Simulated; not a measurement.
**Ru/1 ML Cr on Ru(0001), fcc site, 2 substrate layers: which magnetic order is lowest**

Wanted: the moments of Ru/1 ML Cr on Ru(0001), fcc site, 2 substrate layers and the energy of each order that was tried.

Method: PBEsol; plane-wave spin-polarised DFT, collinear, PAW, relaxation of atoms; PAW set soft_1.

### Step 1. Starting point

The cell holds 4 atoms: 3 Ru and 1 Cr. Cell: a = 2.706 Å, b = 2.706 Å, c = 20.380 Å, α = 90.0°, β = 90.0°, γ = 120.0°. pseudomorphic film on the measured substrate lattice, hard-sphere layer spacings, unrelaxed, 14 A of vacuum. Vacuum lies along c.

### Step 2. Coarse relaxation

The atoms that the input leaves free are moved downhill until their forces fall under the threshold; the cell stays fixed.

input.yaml

```yaml
crystal:
  lattice:
    - [2.7058, 0.0, 0.0]
    - [-1.3529, 2.343292, 0.0]
    - [0.0, 0.0, 20.379682]
  atoms:
    - { symbol: Ru, position: [0.0, 0.0, 0.343479] }
    - { symbol: Ru, position: [0.666667, 0.333333, 0.448533] }
    - { symbol: Cr, position: [0.333333, 0.666667, 0.552527], spin: 2.5 }
    - { symbol: Ru, position: [0.0, 0.0, 0.656521] }
magnetization:
  spin_polarized: true
kpoints:
  mp_grid: { grid: [10, 10, 1] }
hamiltonian:
  xc: pbesol
  pseudopotentials: { kind: paw, paw: { folder: soft_1 }, xc_functional: pbe }
scf:
  occupations: { method: fermi_dirac, width: 0.05 }
  lower_state_search: "off"
relax:
  adjacent_minimum: "off"
  f_tol: 0.05
  max_steps: 40
```

On the command line:

```console
dft run input.yaml --threads 4 --pin off --max-ram 8192MiB --backend cpu --events-out ev --progress --plain --runs-dir out
```

Numbers of over 12 decimals in the logs are rounded to 6 here.

Output:

```text
Warning: the atoms were moved onto the symmetric positions of the space group found under crystal.symmetry.tolerance 1.0e-5 (fractional; no operation is sought that the atoms, as they stand in a round, miss by more than twice it, and no atom is moved by as much as it), and the run uses the moved positions. Before a round's move an operation carried an atom to 2.71e-6 Å from where it should land, the largest such dist [...]
Engine: dft, aarch64-unknown-linux-gnu
Pseudopotentials: kind: paw
Pseudopotential: Ru, paw, valence charge 16, recommended cutoff 420 eV (normal), soft_1/Ru.paw
Pseudopotential: Cr, paw, valence charge 14, recommended cutoff 420 eV (normal), soft_1/Cr.paw
Functional definition: PBEsol
  exchange = pbesol_x
  correlation = pbesol_c
Crystal: 4 atoms, lattice volume = 129.217 Å³
Basis set: ecut = 420 eV, 2559 PW (Γ), exchange–correlation on 40×40×288 points (8 copies of the dense FFT grid, shifted against one another)
Bands: 39, of which v1, the nominal top of the filled ones, is band 31 counted from 1 (30 counted from 0)
Symmetry: 6 space group operations
Space group: P3m1 (ITA 156), of the structure as read, at distance tolerance 5.1e-5 Å
Magnetic group: BNS 156.49 (UNI 1279), of the structure as read, at distance tolerance 5.1e-5 Å
k-points: 14 of 100 (time reversal used)
Non-local potential: Ru, projectors of the file, l = 0: 3, l = 1: 2, l = 2: 2, l = 3: 1
Non-local potential: Cr, projectors of the file, l = 0: 3, l = 1: 2, l = 2: 3, l = 3: 1
PAW form: soft (Blöchl's): semilocal exchange-correlation on the pseudo side does not see the compensation charge
PAW frozen core: Ru, regenerated for the run's functional, and the local potential with it (the file was generated under x = pbe(κ = 0.804, μ = 0.219515), c = pbe(β = 0.066725))
PAW frozen core: Cr, regenerated for the run's functional, and the local potential with it (the file was generated under x = pbe(κ = 0.804, μ = 0.219515), c = pbe(β = 0.066725))
PAW one-centre angular grid: Ru, 590 points (default); XC on 64 Gauss nodes
PAW one-centre angular grid: Cr, 590 points (default); XC on 64 Gauss nodes
Initial density: superposition of atomic densities (neutral atoms: chi_scale 0, normalization atom)
Starting moments: Σ|m| = 2.5 μB on 1 of 4 sites
Initial wavefunctions: pseudopotential atomic-orbital guess
Functional: x = pbesol(κ = 0.804, μ = 0.123457), c = pbesol(β = 0.046)
SCF iter   1: F=—  HF=-20799.744165 eV  |F-HF|=—  |Δ(HF+E_count)|=         —  Δρ=9.71e-2 (↑9.71e-2 ↓3.46e-2)  dr2=1.92e1  dr2_m=2.42e0  M=1.052 μB ∫|m|=1.481 μB  β_m=0.30  ethr=3.10e-3  ⟨swp⟩=8.5  Hψ=4946  notcnv=0
preconditioner: auto → LDOS  [metal: Δε(μ)=0.001 eV  Ē_g=5.041 eV  σ=0.050 eV  W_gap=0.01  n_scr=14 (ndim 8)  ℏωp=17.9 eV  f_vac=0.505  D(μ)=5.52/eV (n_scr^D=48)]
spin=Collinear: LDOS preconditioning applied to the charge; magnetization (m = ρ↑ − ρ↓) channel mixes plain (no charge-response kernel on spin).
SCF iter   2: F=—  HF=-20796.473322 eV  |F-HF|=—  |Δ(HF+E_count)|=    3.27e0  Δρ=4.82e-2 (↑4.82e-2 ↓2.10e-2)  dr2=4.57e0  dr2_m=8.52e-1  M=1.117 μB ∫|m|=1.595 μB  β_m=0.30  ethr=3.10e-3  ⟨swp⟩=2.8  Hψ=2369  notcnv=0  defer=29
SCF iter   3: F=—  HF=-20795.804530 eV  |F-HF|=—  |Δ(HF+E_count)|=   6.69e-1  Δρ=1.95e-2 (↑1.61e-2 ↓1.95e-2)  dr2=4.66e-1  dr2_m=2.90e-1  M=1.104 μB ∫|m|=1.729 μB  β_m=0.30  ethr=3.10e-3  ⟨swp⟩=3.4  Hψ=2444  notcnv=0  defer=29
SCF iter   4: F=—  HF=-20795.816422 eV  |F-HF|=—  |Δ(HF+E_count)|=   1.19e-2  Δρ=1.86e-2 (↑1.86e-2 ↓1.32e-2)  dr2=1.88e-1  dr2_m=2.76e-1  M=0.935 μB ∫|m|=1.606 μB  β_m=0.30  ethr=7.52e-4  ⟨swp⟩=3.1  Hψ=1621  notcnv=0  defer=18
SCF iter   5: F=—  HF=-20795.846186 eV  |F-HF|=—  |Δ(HF+E_count)|=   2.98e-2  Δρ=1.59e-2 (↑1.59e-2 ↓1.12e-2)  dr2=1.13e-1  dr2_m=2.09e-1  M=0.812 μB ∫|m|=1.529 μB  β_m=0.30  ethr=3.02e-4  ⟨swp⟩=2.2  Hψ=1292  notcnv=0  defer=18
[...]
SCF iter  22: F=-20795.992294 eV  HF=-20795.992298 eV  |F-HF|=3.57e-6  |Δ(HF+E_count)|=   3.21e-7  Δρ=3.65e-5 (↑2.16e-5 ↓3.65e-5)  dr2=4.10e-6  dr2_m=5.25e-7  M=-0.002 μB ∫|m|=0.003 μB  β_m=0.83  ethr=1.97e-8  ⟨swp⟩=1.9  Hψ=3182  notcnv=0
iter 23 did not close the SCF: its close was put off for a magnetic moment that had not settled (scf_convergence_deferred on its scf_iter line)
SCF iter  23: F=-20795.992297 eV  HF=-20795.992298 eV  |F-HF|=9.47e-7  |Δ(HF+E_count)|=   6.80e-7  Δρ=1.43e-5 (↑1.20e-5 ↓1.43e-5)  dr2=1.14e-6  dr2_m=7.26e-8  M=-0.001 μB ∫|m|=0.001 μB  β_m=0.69  ethr=6.62e-9  ⟨swp⟩=1.6  Hψ=2702  notcnv=0
SCF iter  24: F=-20795.992298 eV  HF=-20795.992298 eV  |F-HF|=1.76e-8  |Δ(HF+E_count)|=   1.24e-7  Δρ=5.13e-6 (↑4.03e-6 ↓5.13e-6)  dr2=2.27e-8  dr2_m=2.16e-8  M=-0.000 μB ∫|m|=0.001 μB  ethr=1.84e-9  ⟨swp⟩=1.2  Hψ=2876  notcnv=0
WARN: the starting moments were not kept: the SCF closed with an absolute magnetisation of 5.8e-4 μB, where they sum to 2.5 μB in size (1 site). That is at most 0.1 of that sum. Measured as dr2_m measures the in/out step, that magnetisation stands 7.2e-8 eV from none, at or under the dr2_threshold of 6.3e-5 eV: it is no larger than a step whose dr2_m would equal this threshold. The system may hold no moment; this SCF [...]
SCF 1 converged in 24 iterations: F = -20795.992298 eV  dr2 = 2.27e-8
[...]
relax step   1: F+E_penalty+E_count = -20795.99229815 eV  Δ(F+E_penalty+E_count) = +0.000e0 eV  max|allowed force component| = 1.750e0 eV/Å  Δτ_max = 0.0000 Å  (24 SCF iters, dr2 threshold 6.25e-5 eV, accepted)
[...]
relax step   2: F+E_penalty+E_count = -20796.25125754 eV  Δ(F+E_penalty+E_count) = -2.590e-1 eV  max|allowed force component| = 3.131e-1 eV/Å  Δτ_max = 0.1961 Å  (8 SCF iters, dr2 threshold 1.00e-4 eV, accepted)
[...]
relax step   4: F+E_penalty+E_count = -20796.25835781 eV  Δ(F+E_penalty+E_count) = -1.097e-3 eV  max|allowed force component| = 1.358e-2 eV/Å  Δτ_max = 0.0089 Å  (11 SCF iters, accepted)
NSCF: frozen V_eff on 14 k-points
[...]
SCF converged after 11 iterations
Magnetization: -0.0000 μB (31.0000 up, 31.0000 down)
Absolute magnetization: 0.0000 μB (∫|ρ↑−ρ↓|, with the PAW one-centre terms)
Spin contamination: 0.0000 ħ² per cell (⟨S²⟩ above its minimum at these occupations)
Per-site moments (μB) at R_I (Å): [(2.4047008030566814e-6, 1.062692), (1.5196750444483281e-6, 1.062692), (-1.4602056051407742e-5, 1.008665), (5.335947868440966e-6, 1.008665)]
Free energy (F): -20796.258358 eV
Harris-Foulkes:  -20796.258358 eV  (|F-HF|=3.20e-10)
Internal energy: -20796.219562 eV  (E = F + TS)
E sigma→0 (E₀):  -20796.238960 eV
Entropy (-TS):   -0.038796 eV (-9.699 meV/atom)
Fermi energy:    6.226372 eV
--- Per-component energies (eV) ---
  E_band       = -1303.900636
  E_kinetic    = 1677.488398
  E_local      = -72461.921432  (includes V_loc(G=0)·N_el)
  E_nonlocal   = 1291.848002
  E_hartree    = 35052.503592
  E_xc         = -618.909574
  E_vxc        = -785.998184  (∫ρ·V_xc dr)
  E_paw        = -11511.438940  (= ΣΔE_a)
  E_vpaw       = -1130.324706  (= ΣTr[D̂ρ^β])
  E_aug_tail   = 0.002767  (compensation charges beyond the density's cutoff)
  E_ewald      = 25773.287735
  E_core_change = 0.919890  (= ΣΔE_core)
  E_smearing   = -0.038796  (= −TS)
  E_closure    = 0.000000  (closes the sum)
  Σ components = -20796.258358   (vs F -20796.258358, Δ=0.00e0)
--- Forces (eV/Å), atoms counted from 1 ---
  atom   1  Ru     0.00000000     0.00000000     0.00988545
  atom   2  Ru     0.00000000    -0.00000000    -0.01357548
  atom   3  Cr     0.00000000     0.00000000    -0.00524168
  atom   4  Ru     0.00000000    -0.00000000     0.00894023
  max |Σ_I F_I| component: 8.52e-6 eV/Å
--- Band table (eV; the first three rows and the last of 28) ---
  k-point 0 ↑: bands = [... 27 lower, 4.4357, 4.9533, 4.9533, 5.2434, 5.9550, 5.9550, 6.5208, 6.7863, ... 4 higher]
  k-point 1 ↑: bands = [... 27 lower, 4.3637, 4.7790, 5.0571, 5.4441, 5.5645, 5.8197, 6.0427, 6.5397, ... 4 higher]
  k-point 2 ↑: bands = [... 27 lower, 4.6461, 4.9486, 4.9497, 5.3887, 5.5612, 5.8613, 5.9024, 6.5229, ... 4 higher]
  k-point 13 ↓: bands = [... 27 lower, 4.1854, 4.8251, 6.0242, 6.2467, 6.9610, 7.0287, 7.5505, 7.7930, ... 4 higher]
--- Relaxed structure (4 steps of the walk, 4 accepted, 0 SCFs on fresh bases) ---
  F+E_penalty+E_count = -20796.25835781 eV   max|allowed force component| = 1.358e-2 eV/Å
  atoms:
    - { symbol: Ru, position: [2.8747231900901003e-18, 0, 0.348636] }
    - { symbol: Ru, position: [0.666667, 0.333333, 0.449154] }
    - { symbol: Cr, position: [0.333333, 0.666667, 0.555482] }
    - { symbol: Ru, position: [-4.868313596381078e-18, 0, 0.647788] }
```

The job ended after 20 s (4 threads of Arm Neoverse V2, shared host; peak memory 0.47 GiB; 78 s of CPU time).

Step by step:

| step | energy less that of the first step (eV) | largest force component (eV/Å) |
| --- | --- | --- |
| 1 | 0.0000 | 1.7496 |
| 2 | -0.2590 | 0.3131 |
| 3 | -0.2650 | 0.1418 |
| 4 | -0.2661 | 0.0136 |

Forces are held to the 6 operations that the run works with; a distortion that breaks them can't arise in this run.

The atoms that moved most (Å):

| atom | dx | dy | dz | length |
| --- | --- | --- | --- | --- |
| Ru4 | 0.000 | 0.000 | -0.178 | 0.178 |
| Ru1 | 0.000 | 0.000 | 0.105 | 0.105 |
| Cr3 | 0.000 | 0.000 | 0.060 | 0.060 |
| Ru2 | 0.000 | 0.000 | 0.013 | 0.013 |

The relaxed structure:

```cif
data_structure
_symmetry_space_group_name_H-M 'P 1'
_symmetry_Int_Tables_number 1
_cell_length_a 2.7058
_cell_length_b 2.7058
_cell_length_c 20.3797
_cell_angle_alpha 90.000
_cell_angle_beta 90.000
_cell_angle_gamma 120.000
_cell_volume 129.22
loop_
_atom_site_label
_atom_site_type_symbol
_atom_site_fract_x
_atom_site_fract_y
_atom_site_fract_z
_atom_site_occupancy
Ru1 Ru 0.00000 0.00000 0.34864 1
Ru2 Ru 0.66667 0.33333 0.44915 1
Cr3 Cr 0.33333 0.66667 0.55548 1
Ru4 Ru 0.00000 0.00000 0.64779 1
```

The relaxation ends 67 meV an atom lower, with a largest force component of 0.014 eV/Å.

### Step 3. Relaxing the structure

The relaxation goes on from the geometry reached so far.

input.yaml, the sections that differ from step 2:

```yaml
crystal:
  lattice:
    - [2.70580027, 0.0, 0.0]
    - [-1.35290013, 2.34329177, 0.0]
    - [0.0, 0.0, 20.379682]
  atoms:
    - { symbol: Ru, position: [0.0, 0.0, 0.34863574] }
    - { symbol: Ru, position: [0.66666667, 0.33333333, 0.44915402] }
    - { symbol: Cr, position: [0.33333333, 0.66666667, 0.55548213], spin: 2.5 }
    - { symbol: Ru, position: [0.0, 0.0, 0.64778811] }
kpoints:
  mp_grid: { grid: [16, 16, 1] }
relax:
  adjacent_minimum: "off"
  f_tol: 0.01
  max_steps: 60
# magnetization, hamiltonian, scf: as in step 2
```

Output:

```text
[...]
Crystal: 4 atoms, lattice volume = 129.217 Å³
Basis set: ecut = 420 eV, 2559 PW (Γ), exchange–correlation on 40×40×288 points (8 copies of the dense FFT grid, shifted against one another)
Bands: 39, of which v1, the nominal top of the filled ones, is band 31 counted from 1 (30 counted from 0)
Symmetry: 6 space group operations
[...]
k-points: 30 of 256 (time reversal used)
[...]
Starting moments: Σ|m| = 2.5 μB on 1 of 4 sites
[...]
SCF iter   1: F=—  HF=-20799.926450 eV  |F-HF|=—  |Δ(HF+E_count)|=         —  Δρ=9.33e-2 (↑9.33e-2 ↓3.63e-2)  dr2=1.84e1  dr2_m=2.41e0  M=1.000 μB ∫|m|=1.452 μB  β_m=0.30  ethr=3.10e-3  ⟨swp⟩=8.9  Hψ=10774  notcnv=0
[...]
SCF iter  24: F=-20796.265444 eV  HF=-20796.265444 eV  |F-HF|=1.05e-9  |Δ(HF+E_count)|=   2.07e-9  Δρ=8.93e-7 (↑7.95e-7 ↓8.93e-7)  dr2=1.77e-9  dr2_m=5.69e-10  M=0.000 μB ∫|m|=0.000 μB  ethr=2.19e-11  ⟨swp⟩=1.0  Hψ=5965  notcnv=0
[...]
SCF 1 converged in 24 iterations: F = -20796.265444 eV  dr2 = 1.77e-9
[...]
relax step   1: F+E_penalty+E_count = -20796.26544376 eV  Δ(F+E_penalty+E_count) = +0.000e0 eV  max|allowed force component| = 1.064e-1 eV/Å  Δτ_max = 0.0000 Å  (24 SCF iters, dr2 threshold 2.50e-6 eV, accepted)
[...]
relax step   2: F+E_penalty+E_count = -20796.26602913 eV  Δ(F+E_penalty+E_count) = -5.854e-4 eV  max|allowed force component| = 4.019e-2 eV/Å  Δτ_max = 0.0061 Å  (6 SCF iters, dr2 threshold 7.08e-7 eV, accepted)
[...]
relax step   4: F+E_penalty+E_count = -20796.26608897 eV  Δ(F+E_penalty+E_count) = -1.067e-5 eV  max|allowed force component| = 5.572e-4 eV/Å  Δτ_max = 0.0010 Å  (7 SCF iters, accepted)
SCF converged after 7 iterations
Magnetization: -0.0000 μB (31.0000 up, 31.0000 down)
Absolute magnetization: 0.0000 μB (∫|ρ↑−ρ↓|, with the PAW one-centre terms)
[...]
Per-site moments (μB) at R_I (Å): [(-3.085116370395519e-6, 1.064952), (1.1893142306229122e-6, 1.064952), (-3.3260859463660104e-6, 1.011331), (-1.3548945166258057e-6, 1.011331)]
Free energy (F): -20796.266089 eV
[...]
Internal energy: -20796.226845 eV  (E = F + TS)
E sigma→0 (E₀):  -20796.246467 eV
Entropy (-TS):   -0.039244 eV (-9.811 meV/atom)
Fermi energy:    6.188905 eV
[...]
--- Forces (eV/Å), atoms counted from 1 ---
  atom   1  Ru    -0.00000000    -0.00000000     0.00030931
  atom   2  Ru     0.00000000     0.00000000    -0.00055536
  atom   3  Cr    -0.00000000    -0.00000000    -0.00011578
  atom   4  Ru     0.00000000     0.00000000     0.00036911
  max |Σ_I F_I| component: 7.28e-6 eV/Å
--- Relaxed structure (4 steps of the walk, 4 accepted, 0 SCFs on fresh bases) ---
  F+E_penalty+E_count = -20796.26608897 eV   max|allowed force component| = 5.572e-4 eV/Å
  atoms:
    - { symbol: Ru, position: [0, 0, 0.348423] }
    - { symbol: Ru, position: [0.666667, 0.333333, 0.449279] }
    - { symbol: Cr, position: [0.333333, 0.666667, 0.555320] }
    - { symbol: Ru, position: [0, 0, 0.648038] }
```

Wall time 33 s (4 threads); peak memory 0.55 GiB; 2.1 min of CPU time.

Step by step:

| step | energy less that of the first step (eV) | largest force component (eV/Å) |
| --- | --- | --- |
| 1 | 0.0000 | 0.1064 |
| 2 | -0.0006 | 0.0402 |
| 3 | -0.0006 | 0.0139 |
| 4 | -0.0006 | 0.0006 |

The run keeps the 6 symmetry operations that it works with, so distortions that break them were not tested.

The relaxed structure:

```xyz
4
Lattice="2.7058 0.0000 0.0000 -1.3529 2.3433 0.0000 0.0000 0.0000 20.3797" Properties=species:S:1:pos:R:3
Ru    0.0000    0.0000    7.1008
Ru    1.3529    0.7811    9.1562
Cr    0.0000    1.5622   11.3172
Ru    0.0000    0.0000   13.2068
```

First to last step the energy falls by 0.001 eV; the largest move, 0.005 Å, is that of Ru4.

### Step 4. Run 1 (ferro +)

The first start has every moment pointing the same way.

input.yaml, the sections that differ from step 3:

```yaml
crystal:
  lattice:
    - [2.70580027, 0.0, 0.0]
    - [-1.35290013, 2.34329177, 0.0]
    - [0.0, 0.0, 20.379682]
  atoms:
    - { symbol: Ru, position: [0.0, 0.0, 0.34842334] }
    - { symbol: Ru, position: [0.66666667, 0.33333333, 0.44927948] }
    - { symbol: Cr, position: [0.33333333, 0.66666667, 0.55531965], spin: 2.5 }
    - { symbol: Ru, position: [0.0, 0.0, 0.64803753] }
checkpoint:
  write: ground.run
  compress: false
  write_wavefunctions: false
  write_every: 100000
# magnetization, kpoints, hamiltonian, scf: as in step 3
# relax: removed
```

Output:

```text
[...]
Crystal: 4 atoms, lattice volume = 129.217 Å³
Basis set: ecut = 420 eV, 2559 PW (Γ)
Bands: 39, of which v1, the nominal top of the filled ones, is band 31 counted from 1 (30 counted from 0)
Symmetry: 6 space group operations
[...]
k-points: 30 of 256 (time reversal used)
[...]
Starting moments: Σ|m| = 2.5 μB on 1 of 4 sites
[...]
SCF iter   1: F=—  HF=-20799.930748 eV  |F-HF|=—  |Δ(HF+E_count)|=         —  Δρ=9.35e-2 (↑9.35e-2 ↓3.63e-2)  dr2=1.84e1  dr2_m=2.41e0  M=0.996 μB ∫|m|=1.452 μB  β_m=0.30  ethr=3.10e-3  ⟨swp⟩=8.9  Hψ=10742  notcnv=0
[...]
SCF iter  26: F=-20796.266087 eV  HF=-20796.266087 eV  |F-HF|=8.00e-11  |Δ(HF+E_count)|=  1.31e-10  Δρ=1.36e-7 (↑1.36e-7 ↓1.26e-7)  dr2=4.90e-11  dr2_m=1.55e-11  M=0.000 μB ∫|m|=0.000 μB  ethr=1.00e-12  ⟨swp⟩=1.1  Hψ=5953  notcnv=0
[...]
SCF 1 converged in 26 iterations: F = -20796.266087 eV  dr2 = 4.90e-11
[...]
SCF converged after 26 iterations
Magnetization: 0.0000 μB (31.0000 up, 31.0000 down)
Absolute magnetization: 0.0000 μB (∫|ρ↑−ρ↓|, with the PAW one-centre terms)
[...]
Per-site moments (μB) at R_I (Å): [(-4.625259923850963e-7, 1.064952), (-8.822337871993654e-9, 1.064952), (-2.737272633295443e-6, 1.011331), (4.114804146910994e-6, 1.011331)]
Free energy (F): -20796.266087 eV
[...]
Internal energy: -20796.226843 eV  (E = F + TS)
E sigma→0 (E₀):  -20796.246465 eV
Entropy (-TS):   -0.039244 eV (-9.811 meV/atom)
Fermi energy:    6.188902 eV
[...]
```

Run time: 17 s. Hardware: 4 threads; peak memory 0.51 GiB; 67 s of CPU time.

The site moment vanishes on all atoms.

The run ends non-magnetic by the rule used here (no moment over 0.15 μB; the largest is 0.000).

### Step 5. Order 2, typed as antiferro q=(0,1/2,0) +−

Wavevectors q are in fractions of the reciprocal vectors of the first cell as typed.

Opposed moments come next; the k mesh has the same density, so that energies compare.

This order needs a doubled cell of 8 atoms.

input.yaml, the sections that differ from step 4:

```yaml
crystal:
  lattice:
    - [2.70580027, 0.0, 0.0]
    - [-2.70580026, 4.68658354, 0.0]
    - [0.0, 0.0, 20.379682]
  atoms:
    - { symbol: Ru, position: [0.0, 0.0, 0.34842334] }
    - { symbol: Ru, position: [0.0, 0.5, 0.34842334] }
    - { symbol: Ru, position: [0.66666667, 0.166666665, 0.44927948] }
    - { symbol: Ru, position: [0.66666667, 0.666666665, 0.44927948] }
    - { symbol: Cr, position: [0.33333333, 0.333333335, 0.55531965], spin: 2.5 }
    - { symbol: Cr, position: [0.33333333, 0.833333335, 0.55531965], spin: -2.5 }
    - { symbol: Ru, position: [0.0, 0.0, 0.64803753] }
    - { symbol: Ru, position: [0.0, 0.5, 0.64803753] }
kpoints:
  mp_grid: { grid: [16, 8, 1] }
# magnetization, hamiltonian, scf, checkpoint: as in step 4
```

Output:

```text
[...]
Crystal: 8 atoms, lattice volume = 258.434 Å³
Basis set: ecut = 420 eV, 5067 PW (Γ)
Bands: 78, of which v1, the nominal top of the filled ones, is band 62 counted from 1 (61 counted from 0)
Symmetry: 2 space group operations
[...]
k-points: 41 of 128 (time reversal used)
[...]
Starting moments: Σ|m| = 5 μB on 2 of 8 sites
Starting magnetic order: antiferromagnet; a translation exchanges its spin sublattices: spin-degenerate at every k-point
[...]
SCF iter   1: F=—  HF=-41600.073693 eV  |F-HF|=—  |Δ(HF+E_count)|=         —  Δρ=6.62e-2 (↑6.62e-2 ↓6.62e-2)  dr2=3.88e1  dr2_m=3.83e0  M=0.000 μB ∫|m|=3.036 μB  β_m=0.30  ethr=3.10e-3  ⟨swp⟩=8.5  Hψ=13768  notcnv=0  defer=21
[...]
SCF iter  29: F=-41592.532174 eV  HF=-41592.532174 eV  |F-HF|=1.75e-10  |Δ(HF+E_count)|=  4.95e-10  Δρ=2.01e-7 (↑2.01e-7 ↓1.93e-7)  dr2=5.91e-11  dr2_m=7.54e-11  M=0.000 μB ∫|m|=0.000 μB  ethr=2.11e-12  ⟨swp⟩=1.1  Hψ=7907  notcnv=0
[...]
SCF 1 converged in 29 iterations: F = -41592.532174 eV  dr2 = 5.91e-11
[...]
SCF converged after 29 iterations
Magnetization: 0.0000 μB (62.0000 up, 62.0000 down)
Absolute magnetization: 0.0000 μB (∫|ρ↑−ρ↓|, with the PAW one-centre terms)
[...]
Per-site moments (μB) at R_I (Å): [(7.28117608077685e-6, 1.064952), (-7.28117608077685e-6, 1.064952), (-1.6954088429087139e-6, 1.064952), (1.6954088429087143e-6, 1.064952), (6.366642137063898e-6, 1.011331), (-6.3666421370638985e-6, 1.011331), (5.357120850454611e-7, 1.011331), (-5.35712085045461e-7, 1.011331)]
Free energy (F): -41592.532174 eV
[...]
Internal energy: -41592.453686 eV  (E = F + TS)
E sigma→0 (E₀):  -41592.492930 eV
Entropy (-TS):   -0.078487 eV (-9.811 meV/atom)
Fermi energy:    6.188904 eV
[...]
```

The job ended after 52 s (4 threads; peak memory 1.3 GiB).

The site moment vanishes on all atoms.

The run ends non-magnetic by the rule used here (no moment over 0.15 μB; the largest is 0.000).

### Step 6. Results

| Property | Result |
| --- | --- |
| lowest state found | non-magnetic |
| starts that kept a moment | 0 of 2 |

What this shows: None of the 2 starts keeps a moment, so these runs find no magnetism at this level; orders in larger cells may still exist. The runs' energies spread over under 0.001 meV an atom.

To bear in mind: Only free energies at a smearing of 0.05 eV are compared; with states at the Fermi level the differences shift at zero width. Only 1 distinct end states were reached, which is no proof of the ground state: further patterns and wavevectors are not in the ranking. The program's own search for lower states was off in the run that this rests on.

[Logs and program files are shortened in this print: banners, set-up blocks, solver, clock and traceback lines can be left out without a mark of their own.]

[Logs are printed without paths, hosts, clocks, repeated set-up lines and the standing remarks that a program may print on its own settings, such as how far it seeks lower states.]

[Hosts, paths, dates, database ids (printed as entryN), source tags and the programs' standing remarks are cut or masked in the printed files.]

[Where a cell is said to come from a database of computed structures, the database is the Materials Project.]
